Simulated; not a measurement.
# TaN/AlN/TaC: predicting the conductance of a thicker barrier

How it was computed: unnamed code, plane waves with PAW datasets, PBE. Interfaces are relaxed in a short slab (with D3(BJ) where the barrier is layered), set between ideal electrode layers that go on as semi-infinite leads, and the zero-bias conductance G at 300 K comes from T(E) on a typed mesh. The error is the largest of the program's estimates from energy step, mesh, the leads' potential steps and neutrality; its separate bound for narrow resonances between the energies solved isn't counted and can be far larger. The lower electrode is TaN (rock salt 111), the upper TaC (rock salt 111) and the barrier AlN (zinc blende 111), on a net of side 3.118 Å; d is the distance between the electrodes' last planes.

What is known so far:

```
planes in the barrier  d (Å)  G (S/m²)  error (%)  lead step (meV)
                    4   7.20   2.52e13         24               18
                    6   9.74   2.14e12         26               18
                    8  12.29   2.81e11         28               18
                   12  17.37    5.30e9         24               18
                   14  19.91    1.19e9         19               18
                   16  22.45    1.91e8         27               18
```

Task: A further run has 18 planes, d = 24.99 Å. Fit G ∝ exp(−βd) to the rows shown and predict its conductance.

**Worked fit.** Take y = ln G: 30.86, 28.39, 26.36, 22.39, 20.90 and 19.07. The means are d = 14.83 Å and y = 24.66; Σ(Δd Δy) = −138.10 and Σ(Δd)² = 180.90, so the slope is −0.763 Å⁻¹ (β = 0.763 Å⁻¹). At d = 24.99 Å, y = 24.66 − 0.763 × 10.16 = 16.90, or G = 2.19e7 S/m².

**The withheld run.** The run gave 4.44e7 S/m², with an error estimate of 28 % and a lead step of 18 meV. The prediction is 0.493 times that, too low by a factor of 2. Step by step the slopes are 0.97, 0.80, 0.78, 0.59, 0.72 and 0.57 Å⁻¹. How much of this is a real bend and how much error of the rows wasn't traced.

**Limits.** The interfaces are ideal, one cell wide, strained to a common net and relaxed from one registry with their symmetry kept. PBE's gaps are too small, so true decay constants are likely larger where the Fermi level lies deep in a gap. No spin-orbit coupling, phonons, disorder or image charges enter. The rows shown are chosen by tests on error estimates (under 100 to 120 %), lead steps (under 150 meV, though the program warns over 25), intact interfaces and, for fits, a steady trend in the rows shown; the data set holds 414 series of this kind, and not all pass.

Wall times in the study that this comes from, which may hold more runs than are used here (PBE, cutoff 420 eV), all on 4 threads of Intel Xeon Platinum 8259CL at 2.50GHz (Skylake/Cascade Lake), shared host:

| run | formula | atoms | k-mesh | wall time |
| --- | --- | --- | --- | --- |
| cell relaxation | TaN | 6 | 12×12×4 | 11 s |
| cell relaxation | TaC | 6 | 12×12×4 | 8.3 s |
| relaxation of atoms | Ta4Al3C2N5 | 14 | 8×8×1 | 27 s |
| SCF and transmission | Ta15Al2C8N9 | 34 | 12×12×1 | 3.7 min |
| SCF and transmission | Ta15Al3C8N10 | 36 | 12×12×1 | 3.9 min |
| SCF and transmission | Ta15Al4C8N11 | 38 | 12×12×1 | 3.9 min |
| SCF and transmission | Ta15Al6C8N13 | 42 | 12×12×1 | 4.2 min |
| SCF and transmission | Ta15Al7C8N14 | 44 | 12×12×1 | 4.6 min |
| SCF and transmission | Ta15Al8C8N15 | 46 | 12×12×1 | 5.1 min |
| SCF and transmission | Ta15Al9C8N16 | 48 | 12×12×1 | 4.9 min |

[Logs are printed without paths, hosts, clocks, repeated set-up lines and the standing remarks that a program may print on its own settings, such as how far it seeks lower states.]
